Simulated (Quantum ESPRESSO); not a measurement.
# 1T-CdI2, 1 layer: a series in biaxial strain, part 3 of 7

What law, if any, do the results for 1T-CdI2, 1 layer follow against biaxial strain?

Quantum ESPRESSO 7.5; plane-wave DFT, PBE, GBRV ultrasoft pseudopotentials.

So far. Step 2 (Variable-cell relaxation of the reference):  The last row is no step: it is a fresh SCF in the final cell with a new plane-wave basis, +1 meV from the row before. Step 3 (Relaxing the ions, -4 %): The relaxation lowers the energy by 10 meV an atom.

## 4. SCF with pw.x, -4 %

The self-consistent run of this member.

m0.scf.in reads:

```
&control
  prefix = 'm0.scf'
  outdir = './out'
  pseudo_dir = './pseudo'
  calculation = 'scf'
  tprnfor = .true.
/
&system
  ibrav = 0
  nat = 3
  ntyp = 2
  ecutwfc = 40
  ecutrho = 200
  occupations = 'smearing'
  smearing = 'fd'
  degauss = 0.002
  nbnd = 17
/
&electrons
  conv_thr = 1e-09
  mixing_beta = 0.4
  electron_maxstep = 120
  mixing_mode = 'plain'
/
ATOMIC_SPECIES
  I   126.9045  i_pbe_v1.uspp.F.UPF
  Cd  112.4140  cd_pbe_v1.uspp.F.UPF
CELL_PARAMETERS angstrom
  4.14289302432000 0.00000000000000 0.00000000000000
  -2.07144651264000 3.58785060480000 0.00000000000000
  0.00000000000000 0.00000000000000 17.42293265800000
ATOMIC_POSITIONS crystal
  I   0.666666666700 0.333333333300 0.396468645400
  Cd  0.000000000000 0.000000000000 0.500000000000
  I   0.333333333300 0.666666666700 0.603531354600
K_POINTS automatic
  12 12 1 0 0 0
```

The run is started by

```console
> OMP_NUM_THREADS=1 mpirun -n 4 pw.x -nk 4 -in m0.scf.in > m0.scf.out
```

What it wrote:

```text
[banner, memory and clock lines left out]
Program PWSCF v.7.5 starts
[citation notice left out]

[...]
Message from routine setup:
[...]
bravais-lattice index     =            0
     lattice parameter (alat)  =       7.8289  a.u.
     unit-cell volume          =    1747.6559 (a.u.)^3
     number of atoms/cell      =            3
     number of atomic types    =            2
     number of electrons       =        26.00
     number of Kohn-Sham states=           17
     kinetic-energy cutoff     =      40.0000  Ry
     charge density cutoff     =     200.0000  Ry
     scf convergence threshold =      1.0E-09
     mixing beta               =       0.4000
     number of iterations used =            8  plain     mixing
     Exchange-correlation= SLA  PW   PBE  PBE
                           (   1   4   3   4   0   0   0)

[...]
PseudoPot. # 1 for I  read from file:
     ./pseudo/i_pbe_v1.uspp.F.UPF
     Pseudo is Ultrasoft + core correction, Zval =  7.0
     Generated by new atomic code, or converted to UPF format
     Using radial grid of  893 points,  6 beta functions with:
                l(1) =   0
                l(2) =   0
                l(3) =   1
                l(4) =   1
                l(5) =   2
                l(6) =   2
     Q(r) pseudized with  8 coefficients,  rinner =    1.500   1.500   1.500
                                                       1.500   1.500

     PseudoPot. # 2 for Cd read from file:
     ./pseudo/cd_pbe_v1.uspp.F.UPF
     Pseudo is Ultrasoft + core correction, Zval = 12.0
     Generated by new atomic code, or converted to UPF format
     Using radial grid of  889 points,  6 beta functions with:
                l(1) =   0
                l(2) =   0
                l(3) =   1
                l(4) =   1
                l(5) =   2
                l(6) =   2
     Q(r) pseudized with  6 coefficients,  rinner =    1.000   1.000   1.000
                                                       1.000   1.000

     atomic species   valence    mass     pseudopotential
     I                 7.00   126.90450     I ( 1.00)
     Cd               12.00   112.41400     Cd( 1.00)

     12 Sym. Ops., with inversion, found

[...]
number of k points=    19  Fermi-Dirac smearing, width (Ry)=  0.0020
[...]
Dense  grid:    83603 G-vectors     FFT dimensions: (  36,  36, 150)

     Smooth grid:    59809 G-vectors     FFT dimensions: (  32,  32, 135)

     Check: negative core charge=   -0.000002

     Initial potential from superposition of free atoms

     starting charge      25.4997, renormalised to      26.0000

     negative rho (up, down):  2.259E-02 0.000E+00
     Starting wfcs are   17 randomized atomic wfcs

     per-process dynamical memory:    62.5 Mb

     Self-consistent Calculation

     iteration #  1     ecut=    40.00 Ry     beta= 0.40
     Davidson diagonalization with overlap
     ethr =  1.00E-02,  avg # of iterations =  4.0

     Threshold (ethr) on eigenvalues was too large:
     Diagonalizing with lowered threshold

     Davidson diagonalization with overlap
     ethr =  8.55E-05,  avg # of iterations =  6.1

     negative rho (up, down):  2.233E-02 0.000E+00

     total energy              =    -246.14562212 Ry
     estimated scf accuracy    <       0.02926142 Ry

     iteration #  2     ecut=    40.00 Ry     beta= 0.40
[...]
negative rho (up, down):  2.234E-02 0.000E+00

[...]
total energy              =    -246.14951597 Ry
     estimated scf accuracy    <       0.00366378 Ry

     iteration #  3     ecut=    40.00 Ry     beta= 0.40
[...]
negative rho (up, down):  2.243E-02 0.000E+00

[...]
total energy              =    -246.14977057 Ry
     estimated scf accuracy    <       0.00104222 Ry

     iteration #  4     ecut=    40.00 Ry     beta= 0.40
[...]
negative rho (up, down):  2.246E-02 0.000E+00

[...]
total energy              =    -246.14988154 Ry
     estimated scf accuracy    <       0.00015444 Ry

     iteration #  5     ecut=    40.00 Ry     beta= 0.40
[...]
negative rho (up, down):  2.247E-02 0.000E+00

[...]
total energy              =    -246.14991595 Ry
     estimated scf accuracy    <       0.00000640 Ry

     iteration #  6     ecut=    40.00 Ry     beta= 0.40
[...]
negative rho (up, down):  2.247E-02 0.000E+00

[...]
total energy              =    -246.14992178 Ry
     estimated scf accuracy    <       0.00000372 Ry

     iteration #  7     ecut=    40.00 Ry     beta= 0.40
[...]
negative rho (up, down):  2.248E-02 0.000E+00

[...]
total energy              =    -246.14992266 Ry
     estimated scf accuracy    <       0.00000008 Ry

     iteration #  8     ecut=    40.00 Ry     beta= 0.40
[...]
negative rho (up, down):  2.248E-02 0.000E+00

[...]
total energy              =    -246.14992270 Ry
     estimated scf accuracy    <       0.00000011 Ry

     iteration #  9     ecut=    40.00 Ry     beta= 0.40
[...]
negative rho (up, down):  2.248E-02 0.000E+00

[...]
total energy              =    -246.14992272 Ry
     estimated scf accuracy    <          1.6E-09 Ry

     iteration # 10     ecut=    40.00 Ry     beta= 0.40
[...]
negative rho (up, down):  2.248E-02 0.000E+00

[...]
End of self-consistent calculation

          k = 0.0000 0.0000 0.0000 (  7453 PWs)   bands (ev):

   -13.9823 -13.5426  -9.4919  -9.4919  -9.3910  -9.3069  -9.3069  -5.4940
    -3.0907  -2.1035  -2.1035  -1.8103  -1.8103   1.0028   2.7651   3.5902
     3.8637

          k = 0.0000 0.0962 0.0000 (  7425 PWs)   bands (ev):

   -13.9460 -13.5276  -9.4856  -9.4809  -9.3831  -9.3089  -9.3064  -5.4736
    -3.0540  -2.4294  -2.1971  -2.0666  -1.8249   1.2133   3.0785   3.6089
     3.9190

[...]
the Fermi energy is    -0.4991 ev

!    total energy              =    -246.14992273 Ry
     estimated scf accuracy    <          2.1E-10 Ry
     smearing contrib. (-TS)   =      -0.00000000 Ry
     internal energy E=F+TS    =    -246.14992273 Ry

     The total energy is F=E-TS. E is the sum of the following terms:
     one-electron contribution =    -480.69863199 Ry
     hartree contribution      =     251.20717874 Ry
     xc contribution           =    -136.22472817 Ry
     ewald contribution        =     119.56625869 Ry

     convergence has been achieved in  10 iterations

     negative rho (up, down):  2.248E-02 0.000E+00

     Forces acting on atoms (cartesian axes, Ry/au):

     atom    1 type  1   force =     0.00000000   -0.00000000   -0.00005155
     atom    2 type  2   force =     0.00000000    0.00000000    0.00000000
     atom    3 type  1   force =     0.00000000    0.00000000    0.00005155

     Total force =     0.000073     Total SCF correction =     0.000013
     SCF correction compared to forces is large: reduce conv_thr to get better values

[...]
```

Run time: 17 s. Hardware: 4 MPI ranks of Arm Neoverse V1, shared host; peak memory 0.6 GiB; 69 s of CPU time.

Numbers from this step:

| Item | Value |
| --- | --- |
| free energy | -3349.0403 eV |
| Fermi energy | -0.4991 eV |
| valence top, on the run's zero | -1.810 eV |
| conduction bottom, on the run's zero | 0.4199 eV |
| gap by band count | 2.230 eV |

## 5. Electrostatic potential, -4 %

plot_num = 11 writes the bare and Hartree potential, from which vacuum levels or, in a crystal, the mean potential are read.

m0.pot.in reads:

```
&inputpp
  prefix = 'm0.scf'
  outdir = './out'
  filplot = 'm0.pot.dat'
  plot_num = 11
/
```

The run is started by

```console
> OMP_NUM_THREADS=1 mpirun -n 4 pp.x -in m0.pot.in > m0.pot.out
```

What it wrote:

```text
[banner, memory and clock lines left out]
Program POST-PROC v.7.5 starts

          URL

     ./out/m0.scf.save/

     IMPORTANT: XC functional enforced from input :
     Exchange-correlation= PBE
                           (   1   4   3   4   0   0   0)
     Any further DFT definition will be discarded
     Please, verify this is what you really want

     Check: negative core charge=   -0.000002

     negative rho (up, down):  2.248E-02 0.000E+00

     Calling punch_plot, plot_num =  11
     Writing data to file  m0.pot.dat
     Message from routine chdens:
     namelist plot not found or invalid, exiting
```

The job ended after 1.1 s (4 MPI ranks; peak memory 0.1 GiB).

Numbers from this step:

```
slope of the potential above                                          : 1.08e-4 eV/Å
upper vacuum line continued to the top atoms, over the valence top    : 6.052 eV
slope of the potential below                                          : -5.64e-5 eV/Å
lower vacuum line continued to the bottom atoms, over the valence top : 6.052 eV
vacuum level at the upper face over the valence top of the mesh       : 6.053 eV
vacuum level at the lower face over the valence top of the mesh       : 6.053 eV
```

Electrostatic potential energy of an electron; zero at the highest filled level of the SCF mesh. The potential energy, planar mean by z:

| z (Å) | potential energy, planar mean (eV) |
| --- | --- |
| 0 | 6.05 |
| 1 | 6.05 |
| 2 | 6.05 |
| 3 | 6.05 |
| 4 | 6.04 |
| 5 | 5.86 |
| 6 | 2.22 |
| 7 | -10.7 |
| 8 | -1.35 |
| 9 | -3.79 |
| 10 | -5.77 |
| 11 | -5.21 |
| 12 | 5.38 |
| 13 | 6.02 |
| 14 | 6.05 |
| 15 | 6.05 |
| 16 | 6.05 |
| 17 | 6.05 |

[end of part 3 of 7]

[Logs are printed without paths, hosts, clocks, repeated set-up lines and the standing remarks that a program may print on its own settings, such as how far it seeks lower states.]

[Hosts, paths, dates, database ids (printed as entryN), source tags and the programs' standing remarks are cut or masked in the printed files.]

[Maps of the electrostatic potential energy from the unnamed code leave out the sawtooth potential of an applied field or a dipole correction, so their vacuum need not be flat; planar profiles and work functions include it.]
